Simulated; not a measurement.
# ScBr3 (model cell, started as ReO3 type), mode at q = (0, -0.5, -0.5) of 33.2i cm⁻¹, pattern of space group no. 127: energy from the parent against largest atomic shift, fitted and tested on a withheld row

System: ScBr3 (model cell, started as ReO3 type), mode at q = (0, -0.5, -0.5) of 33.2i cm⁻¹, pattern of space group no. 127, 2 Sc and 6 Br in the cell. Cell as run: a = 5.303, b = 7.499, c = 7.499 Å, angles 90.0, 90.0, 90.0°, 8 atoms. From the study “What ScBr3 (model cell, started as ReO3 type) distorts into”.

Method: DFT PBE, scalar-relativistic, plane waves, PAW. Settings shared by all rows: cutoff 420 eV. Of the 4 patterns followed to their end from this parent, this one ends 41.2 meV/atom above the lowest, R-3c. Another end point lies within 1 meV/atom; how such a difference moves with mesh and cutoff was not tested. Each path keeps the symmetry of its pattern, so a lower phase may lie along a pattern not tried. The starting cell was built on a prototype and not taken from a measurement, so the phase need not exist.

The table, with one value held back:

```csv
largest atomic shift (Å),energy from the parent (meV/atom)
0,0.00
0.04,-0.13
0.08,?
0.14,-1.54
0.22,-3.62
0.32,-6.94
0.45,-11.08
0.6,-12.42
```

**Question.** Choose a law, fit it, and give the withheld energy from the parent (largest atomic shift = 0.08 Å).

**Law.** Measured from the parent, where it is zero, the energy is expanded in even powers of the amplitude, as for a mode whose two signs are alike. In symbols, E = c2 u² + c4 u⁴ + c6 u⁶, with energy from the parent in meV/atom.

**Fit.** Least squares on 6 rows gives c2 = -81.2237, c4 = 132.292 and c6 = -6.954.

```csv
largest atomic shift (Å),computed,fit,computed − fit
0.04,-0.13,-0.130,0.000
0.14,-1.54,-1.541,0.001
0.22,-3.62,-3.622,0.002
0.32,-6.94,-6.938,-0.002
0.45,-11.08,-11.081,0.001
0.6,-12.42,-12.420,0.000
```

The quadratic term is negative, so the parent is unstable along this mode; the fit's minimum lies at u = 0.561 Å, 12.7 meV/atom down.

**Prediction.** At largest atomic shift = 0.08 Å the law predicts -0.514 meV/atom. The computed value is -0.51 meV/atom, within one unit of its last digit of the prediction. The row lies between fitted rows, so this is an interpolation. The miss is of the size of the rounding of the printed values.

Measured cost of this study's runs, whether or not they are used above (PBE, ScBr3, cutoff 420 eV), all on 4 threads of Arm Neoverse V2, shared host:

| run | atoms | k-mesh | q-mesh | runs | wall time |
| --- | --- | --- | --- | --- | --- |
| SCF | 4 | 4×4×4 | – | 1 | 0.64 s |
| cell relaxation | 4 | 6×6×6 | – | 2 | 3 to 3.8 s each |
| DFPT phonons and Raman tensors | 4 | 6×6×6 | – | 1 | 2 min |
| DFPT phonons | 4 | 6×6×6 | 2×2×2 | 1 | 69 s |
| SCF | 8 | 6×4×4 | – | 8 | 3.6 to 3.7 s each |

[Logs are printed without paths, hosts, clocks, repeated set-up lines and the standing remarks that a program may print on its own settings, such as how far it seeks lower states.]

[Hosts, paths, dates, database ids (printed as entryN), source tags and the programs' standing remarks are cut or masked in the printed files.]
